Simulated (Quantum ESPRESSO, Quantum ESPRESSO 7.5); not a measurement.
## 1T-TiS2, 3 layers, AA stacking against a metal electrode: a series in the charge of the slab

What law, if any, do the results for 1T-TiS2, 3 layers, AA stacking against a metal electrode follow against the charge of the slab?

Method: plane-wave DFT, PBE, GBRV ultrasoft pseudopotentials (geometry by pw.x at PBE-D3(BJ), GBRV ultrasoft), in Quantum ESPRESSO 7.5.

## (1) The structure

The cell holds 9 atoms: 6 S and 3 Ti. Its edges and angles: a = 3.410 Å, b = 3.410 Å, c = 31.742 Å, α = 90.0°, β = 90.0°, γ = 120.0°. It derives from TiS2. Vacuum lies along c.

Set-up: The slab is relaxed neutral under PBE-D3(BJ), then held. ESM with bc3: vacuum below and a metal electrode about 6 Å above the top atoms. Fermi-Dirac smearing of 0.004 Ry and a dense mesh. Charges are set per cell from the starting area.

Members 2, 3, 4.5, 6, 7 and 8 took the same steps and show in the table alone.

## (2) Relaxing cell and ions of the reference

What the set-up leaves free in this member is relaxed.

Input file ref.relax.in:

```
&control
  prefix = 'ref.relax'
  outdir = './out'
  pseudo_dir = './pseudo'
  nstep = 80
  forc_conv_thr = 0.0004
  calculation = 'vc-relax'
  etot_conv_thr = 1e-06
/
&system
  ibrav = 0
  nat = 9
  ntyp = 2
  ecutwfc = 50
  ecutrho = 250
  vdw_corr = 'grimme-d3'
  dftd3_version = 4
  occupations = 'smearing'
  smearing = 'fd'
  degauss = 0.004
/
&electrons
  conv_thr = 1e-09
  mixing_beta = 0.4
  electron_maxstep = 120
  mixing_mode = 'plain'
/
&ions
/
&cell
  cell_dofree = '2Dxy'
  press_conv_thr = 0.3
/
ATOMIC_SPECIES
  S   32.0600  s_pbe_v1.4.uspp.F.UPF
  Ti  47.8670  ti_pbe_v1.4.uspp.F.UPF
CELL_PARAMETERS angstrom
  3.41000000000000 0.00000000000000 0.00000000000000
  -1.70500000000000 2.95314662690494 0.00000000000000
  0.00000000000000 0.00000000000000 31.74164867675937
ATOMIC_POSITIONS crystal
  S   0.666666666700 0.333333333300 0.252034797608
  Ti  0.000000000000 0.000000000000 0.301085225391
  S   0.333333333300 0.666666666700 0.350135653174
  S   0.666666666700 0.333333333300 0.450949572217
  Ti  0.000000000000 0.000000000000 0.500000000000
  S   0.333333333300 0.666666666700 0.549050427783
  S   0.666666666700 0.333333333300 0.649864346826
  Ti  0.000000000000 0.000000000000 0.698914774609
  S   0.333333333300 0.666666666700 0.747965202392
K_POINTS automatic
  12 12 1 0 0 0
```

Launch:

```sh
$ OMP_NUM_THREADS=1 mpirun -n 4 pw.x -nk 4 -in ref.relax.in > ref.relax.out
```

Output:

```text
Program PWSCF v.7.5 starts
[citation notice left out]

     Parallel version (MPI & OpenMP), running on       4 processor cores
     Number of MPI processes:                 4
     Threads/MPI process:                     1

     MPI processes distributed on     1 nodes
[...]
Current dimensions of program PWSCF are:
     Max number of different atomic species (ntypx) = 10
     Max number of k-points (npk) =  40000
     Max angular momentum in pseudopotentials (lmaxx) =  4
     Message from routine setup:
     using ibrav=0 with symmetry is DISCOURAGED, use correct ibrav instead

     K-points division:     npool     =       4
     Subspace diagonalization in iterative solution of the eigenvalue problem:
     a serial algorithm will be used

     G-vector sticks info
     --------------------
     sticks:   dense  smooth     PW     G-vecs:    dense   smooth      PW
     Sum         721     583    163               143977   103237   16653

     Using Slab Decomposition

     bravais-lattice index     =            0
     lattice parameter (alat)  =       6.4440  a.u.
     unit-cell volume          =    2157.0761 (a.u.)^3
     number of atoms/cell      =            9
     number of atomic types    =            2
     number of electrons       =        72.00
     number of Kohn-Sham states=           43
     kinetic-energy cutoff     =      50.0000  Ry
     charge density cutoff     =     250.0000  Ry
     scf convergence threshold =      1.0E-09
     mixing beta               =       0.4000
     number of iterations used =            8  plain     mixing
     energy convergence thresh.=      1.0E-06
     force convergence thresh. =      4.0E-04
     press convergence thresh. =      3.0E-01
     Exchange-correlation=  SLA  PW   PBX  PBC
                           (   1   4   3   4   0   0   0)
     nstep                     =           80

     celldm(1)=   6.443966  celldm(2)=   0.000000  celldm(3)=   0.000000
     celldm(4)=   0.000000  celldm(5)=   0.000000  celldm(6)=   0.000000

     crystal axes: (cart. coord. in units of alat)
               a(1) = (   1.000000   0.000000   0.000000 )
               a(2) = (  -0.500000   0.866025   0.000000 )
               a(3) = (   0.000000   0.000000   9.308401 )

     reciprocal axes: (cart. coord. in units 2 pi/alat)
               b(1) = (  1.000000  0.577350 -0.000000 )
               b(2) = (  0.000000  1.154701  0.000000 )
               b(3) = (  0.000000 -0.000000  0.107430 )

     PseudoPot. # 1 for S  read from file:
     ./pseudo/s_pbe_v1.4.uspp.F.UPF
     Pseudo is Ultrasoft + core correction, Zval =  6.0
     Generated by new atomic code, or converted to UPF format
     Using radial grid of  907 points,  6 beta functions with:
                l(1) =   0
                l(2) =   0
                l(3) =   1
                l(4) =   1
                l(5) =   2
                l(6) =   2
     Q(r) pseudized with  8 coefficients,  rinner =    1.300   1.300   1.300
                                                       1.300   1.300

     PseudoPot. # 2 for Ti read from file:
     ./pseudo/ti_pbe_v1.4.uspp.F.UPF
     Pseudo is Ultrasoft + core correction, Zval = 12.0
     Generated by new atomic code, or converted to UPF format
     Using radial grid of  851 points,  6 beta functions with:
                l(1) =   0
                l(2) =   0
                l(3) =   1
                l(4) =   1
                l(5) =   2
                l(6) =   2
     Q(r) pseudized with  6 coefficients,  rinner =    1.000   1.000   1.000
                                                       1.000   1.000

     atomic species   valence    mass     pseudopotential
     S                 6.00    32.06000     S ( 1.00)
     Ti               12.00    47.86700     Ti( 1.00)

     12 Sym. Ops., with inversion, found

   Cartesian axes

     site n.     atom                  positions (alat units)
         1        S      tau(   1) = (   0.5000000   0.2886751   2.3460411  )
         2        Ti     tau(   2) = (   0.0000000   0.0000000   2.8026221  )
         3        S      tau(   3) = (  -0.0000000   0.5773503   3.2592032  )
         4        S      tau(   4) = (   0.5000000   0.2886751   4.1976196  )
         5        Ti     tau(   5) = (   0.0000000   0.0000000   4.6542007  )
         6        S      tau(   6) = (  -0.0000000   0.5773503   5.1107818  )
         7        S      tau(   7) = (   0.5000000   0.2886751   6.0491982  )
         8        Ti     tau(   8) = (   0.0000000   0.0000000   6.5057792  )
         9        S      tau(   9) = (  -0.0000000   0.5773503   6.9623603  )

     --------------------------------------------
     DFT-D3 Dispersion Correction (3-body terms):
     --------------------------------------------
       Reference C6 values for interpolation:

         atom   Coordination number   C6
         S          0.000           268.01
         S          0.995           261.99
         S          1.990           251.62
         Ti         0.000          2723.84
         Ti         1.830           604.00
         Ti         3.868           643.18

       Values used:

         atom   Coordination number  R0_AB[au]  C6      C8
         S          3.174            3.128    251.62  12327.26
         Ti         7.751            3.557    643.18  76289.64
         S          3.218            3.128    251.62  12327.25
         S          3.219            3.128    251.62  12327.25
         Ti         7.759            3.557    643.18  76289.64
         S          3.219            3.128    251.62  12327.25
         S          3.218            3.128    251.62  12327.25
         Ti         7.751            3.557    643.18  76289.64
         S          3.174            3.128    251.62  12327.26

         Molecular C6 ( Ry / a.u.^6 ) =     29088.85

     number of k points=    19  Fermi-Dirac smearing, width (Ry)=  0.0040
                       cart. coord. in units 2pi/alat
        k(    1) = (   0.0000000   0.0000000   0.0000000), wk =   0.0138889
        k(    2) = (   0.0000000   0.0962250   0.0000000), wk =   0.0833333
        k(    3) = (   0.0000000   0.1924501   0.0000000), wk =   0.0833333
        k(    4) = (   0.0000000   0.2886751   0.0000000), wk =   0.0833333
        k(    5) = (   0.0000000   0.3849002   0.0000000), wk =   0.0833333
        k(    6) = (   0.0000000   0.4811252   0.0000000), wk =   0.0833333
        k(    7) = (   0.0000000  -0.5773503   0.0000000), wk =   0.0416667
        k(    8) = (   0.0833333   0.1443376   0.0000000), wk =   0.0833333
[...]
Total force =     0.107208     Total SCF correction =     0.000111

     Computing stress (Cartesian axis) and pressure

     negative rho (up, down):  4.086E-03 0.000E+00
          total   stress  (Ry/bohr**3)                   (kbar)     P=      -39.04
  -0.00019333  -0.00000000   0.00000000          -28.44       -0.00        0.00
   0.00000000  -0.00019333   0.00000000            0.00      -28.44        0.00
  -0.00000000  -0.00000000  -0.00040958           -0.00       -0.00      -60.25

     Energy error            =      2.5E-02 Ry
     Gradient error          =      4.5E-02 Ry/Bohr
     Cell gradient error     =      2.8E+01 kbar

     number of scf cycles    =   2
     number of bfgs steps    =   1

     enthalpy           old  =    -503.3573698196 Ry
     enthalpy           new  =    -503.3827329411 Ry

     CASE: enthalpy          _new < enthalpy          _old

     new trust radius        =       0.0709522417 bohr
     new conv_thr            =       0.0000000010 Ry

     new unit-cell volume =   2095.18890 a.u.^3 (   310.47496 Ang^3 )
     density =      1.79685 g/cm^3

CELL_PARAMETERS (angstrom)
   3.360727006  -0.000000000   0.000000000
  -1.680363503   2.910474962   0.000000000
   0.000000000   0.000000000  31.741648677

ATOMIC_POSITIONS (crystal)
S                0.6666666667        0.3333333333        0.2542271797
Ti              -0.0000000000       -0.0000000000        0.3011854652
S                0.3333333333        0.6666666667        0.3480426365
S                0.6666666667        0.3333333333        0.4530396576
Ti               0.0000000000       -0.0000000000        0.5000000000
S                0.3333333333        0.6666666667        0.5469603424
S                0.6666666667        0.3333333333        0.6519573635
Ti              -0.0000000000       -0.0000000000        0.6988145348
S                0.3333333333        0.6666666667        0.7457728203

[...]
NEW-OLD atomic charge density approx. for the potential
     New effective cutoffs (rho, wfc):  257.19   51.47

     Check: negative core charge=   -0.000002

     negative rho (up, down):  3.984E-03 0.000E+00

     total cpu time spent up to now is      300.0 secs

     per-process dynamical memory:   182.5 Mb

     Self-consistent Calculation

     iteration #  1     ecut=    50.00 Ry     beta= 0.40
     Davidson diagonalization with overlap
     ethr =  1.00E-06,  avg # of iterations =  9.2

     negative rho (up, down):  3.953E-03 0.000E+00

     total cpu time spent up to now is      314.2 secs

     total energy              =    -503.39753920 Ry
     estimated scf accuracy    <       0.00818848 Ry

[...]
iteration # 15     ecut=    50.00 Ry     beta= 0.40
[...]
negative rho (up, down):  3.999E-03 0.000E+00

[...]
End of self-consistent calculation

[...]
the Fermi energy is     1.6798 ev

!    total energy              =    -503.40124338 Ry
     estimated scf accuracy    <          2.2E-10 Ry
     smearing contrib. (-TS)   =      -0.00111388 Ry
     internal energy E=F+TS    =    -503.40012950 Ry

     The total energy is F=E-TS. E is the sum of the following terms:
     one-electron contribution =   -3626.95483640 Ry
     hartree contribution      =    1821.63460079 Ry
     xc contribution           =    -104.61275837 Ry
     ewald contribution        =    1406.74143975 Ry
     DFT-D3 Dispersion         =      -0.20857527 Ry

     convergence has been achieved in  15 iterations

     negative rho (up, down):  3.999E-03 0.000E+00

     Forces acting on atoms (cartesian axes, Ry/au):

     atom    1 type  1   force =     0.00000000    0.00000000    0.02591245
     atom    2 type  2   force =    -0.00000000    0.00000000    0.00180406
     atom    3 type  1   force =     0.00000000    0.00000000   -0.02275926
     atom    4 type  1   force =     0.00000000    0.00000000    0.02359843
     atom    5 type  2   force =     0.00000000   -0.00000000    0.00000000
     atom    6 type  1   force =    -0.00000000    0.00000000   -0.02359843
     atom    7 type  1   force =    -0.00000000   -0.00000000    0.02275926
     atom    8 type  2   force =     0.00000000    0.00000000   -0.00180406
     atom    9 type  1   force =     0.00000000    0.00000000   -0.02591245

     Total force =     0.059154     Total SCF correction =     0.000039

     Computing stress (Cartesian axis) and pressure

     negative rho (up, down):  3.999E-03 0.000E+00
          total   stress  (Ry/bohr**3)                   (kbar)     P=      -20.55
  -0.00008409   0.00000000   0.00000000          -12.37        0.00        0.00
  -0.00000000  -0.00008409   0.00000000           -0.00      -12.37        0.00
   0.00000000   0.00000000  -0.00025096            0.00        0.00      -36.92

     Energy error            =      1.9E-02 Ry
     Gradient error          =      2.6E-02 Ry/Bohr
     Cell gradient error     =      1.2E+01 kbar

     number of scf cycles    =   3
     number of bfgs steps    =   2

     enthalpy           old  =    -503.3827329411 Ry
     enthalpy           new  =    -503.4012433764 Ry

     CASE: enthalpy          _new < enthalpy          _old

     new trust radius        =       0.0824117796 bohr
     new conv_thr            =       0.0000000006 Ry

     new unit-cell volume =   2064.15363 a.u.^3 (   305.87601 Ang^3 )
     density =      1.82386 g/cm^3

CELL_PARAMETERS (angstrom)
   3.335743532  -0.000000000   0.000000000
  -1.667871766   2.888838639   0.000000000
   0.000000000   0.000000000  31.741648677

ATOMIC_POSITIONS (crystal)
S                0.6666666667        0.3333333333        0.2556010981
Ti              -0.0000000000        0.0000000000        0.3012712468
S                0.3333333333        0.6666666667        0.3468044191
S                0.6666666667        0.3333333333        0.4543079988
Ti               0.0000000000       -0.0000000000        0.5000000000
S                0.3333333333        0.6666666667        0.5456920012
S                0.6666666667        0.3333333333        0.6531955809
Ti               0.0000000000        0.0000000000        0.6987287532
S                0.3333333333        0.6666666667        0.7443989019

[...]
NEW-OLD atomic charge density approx. for the potential
     New effective cutoffs (rho, wfc):  260.98   52.24

     Check: negative core charge=   -0.000002

     negative rho (up, down):  3.917E-03 0.000E+00

     total cpu time spent up to now is      409.2 secs

     per-process dynamical memory:   182.5 Mb

[...]
!    total energy              =    -503.40752442 Ry
[...]
Total force =     0.004226     Total SCF correction =     0.000022
[...]
number of bfgs steps    =   3
[...]
new trust radius        =       0.0146763819 bohr
[...]
!    total energy              =    -503.40777958 Ry
[...]
Total force =     0.006734     Total SCF correction =     0.000014
[...]
number of bfgs steps    =   4
[...]
new trust radius        =       0.0204171404 bohr
[...]
!    total energy              =    -503.41826166 Ry
[...]
Total force =     0.009974     Total SCF correction =     0.000068
[...]
number of bfgs steps    =  21
[...]
new trust radius        =       0.0694932943 bohr
[...]
Self-consistent Calculation

     iteration #  1     ecut=    50.00 Ry     beta= 0.40
     Davidson diagonalization with overlap
     c_bands:  1 eigenvalues not converged
     ethr =  1.00E-06,  avg # of iterations = 18.0

     negative rho (up, down):  4.253E-03 0.000E+00

     total cpu time spent up to now is     3030.0 secs

     total energy              =    -503.37901409 Ry
     estimated scf accuracy    <       0.07071251 Ry

     iteration #  2
[key lines of the parts left out:]
the Fermi energy is     1.6854 ev
convergence has been achieved in  16 iterations
```

The job ended after 58 min (4 MPI ranks of Arm Neoverse V2, shared host; peak memory 1.2 GiB).

Relaxation path (22 of 26):

| step | energy less that of the first step (eV) | largest force (eV/Å) | volume (Å³) |
| --- | --- | --- | --- |
| 1 | 0.0000 | 1.5569 | 319.65 |
| 2 | -0.3451 | 1.1668 | 315.22 |
| 3 | -0.5969 | 0.6662 | 310.47 |
| 5 | -0.6859 | 0.1018 | 306.86 |
| 6 | -0.6896 | 0.1226 | 308.24 |
| 7 | -0.6932 | 0.1054 | 309.76 |
| 8 | -0.6954 | 0.0551 | 311.18 |
| 9 | -0.6959 | 0.0506 | 311.31 |
| 11 | -0.6974 | 0.0985 | 311.25 |
| 12 | -0.6989 | 0.1251 | 311.18 |
| 13 | -0.7014 | 0.1546 | 311.11 |
| 14 | -0.7051 | 0.1880 | 311.01 |
| 15 | -0.7108 | 0.2262 | 310.90 |
| 16 | -0.7195 | 0.2736 | 310.77 |
| 18 | -0.7507 | 0.3969 | 310.45 |
| 19 | -0.7744 | 0.4630 | 310.24 |
| 20 | -0.7905 | 0.4659 | 310.18 |
| 21 | -0.8028 | 0.3968 | 310.53 |
| 22 | -0.8285 | 0.1273 | 311.46 |
| 24 | -0.8318 | 0.0086 | 311.41 |
| 25 | -0.8318 | 0.0064 | 311.38 |
| 26 | -0.8316 | 0.0064 | 311.38 |

| cell as run | before | after | change |
| --- | --- | --- | --- |
| a (Å) | 3.410 | 3.366 | -1.3 % |
| b (Å) | 3.410 | 3.366 | -1.3 % |

The atoms that moved most (Å, along periodic axes as changes of fractional coordinates times the final cell, across vacuum about the mean position):

| atom | dx | dy | dz | length |
| --- | --- | --- | --- | --- |
| S9 | 0.000 | 0.000 | -0.843 | 0.843 |
| S1 | 0.000 | 0.000 | 0.843 | 0.843 |
| Ti8 | 0.000 | 0.000 | -0.724 | 0.724 |
| Ti2 | 0.000 | 0.000 | 0.724 | 0.724 |
| S7 | 0.000 | 0.000 | -0.592 | 0.592 |
| S3 | 0.000 | 0.000 | 0.592 | 0.592 |
| S6 | 0.000 | 0.000 | -0.129 | 0.129 |
| S4 | 0.000 | 0.000 | 0.129 | 0.129 |

The relaxed structure:

```cif
data_structure
_symmetry_space_group_name_H-M 'P 1'
_symmetry_Int_Tables_number 1
_cell_length_a 3.3656
_cell_length_b 3.3656
_cell_length_c 31.7416
_cell_angle_alpha 90.000
_cell_angle_beta 90.000
_cell_angle_gamma 120.000
_cell_volume 311.38
loop_
_atom_site_label
_atom_site_type_symbol
_atom_site_fract_x
_atom_site_fract_y
_atom_site_fract_z
_atom_site_occupancy
S1 S 0.66667 0.33333 0.27861 1
Ti2 Ti 0.00000 0.00000 0.32388 1
S3 S 0.33333 0.66667 0.36878 1
S4 S 0.66667 0.33333 0.45501 1
Ti5 Ti 0.00000 0.00000 0.50000 1
S6 S 0.33333 0.66667 0.54499 1
S7 S 0.66667 0.33333 0.63122 1
Ti8 Ti 0.00000 0.00000 0.67612 1
S9 S 0.33333 0.66667 0.72139 1
```

 The last row is no step: it is a fresh SCF in the final cell with a new plane-wave basis, +0 meV from the row before.

Numbers from this step:

| Item | Value |
| --- | --- |
| free energy | -6849.3576 eV |
| energy at zero smearing | -6849.3522 eV |
| Fermi energy | 1.683 eV |

(Continued in part 2 of 3.)

[Logs are printed without paths, hosts, clocks, repeated set-up lines and the standing remarks that a program may print on its own settings, such as how far it seeks lower states.]

[Hosts, paths, dates, database ids (printed as entryN), source tags and the programs' standing remarks are cut or masked in the printed files.]

[Maps of the electrostatic potential energy from the unnamed code leave out the sawtooth potential of an applied field or a dipole correction, so their vacuum need not be flat; planar profiles and work functions include it.]
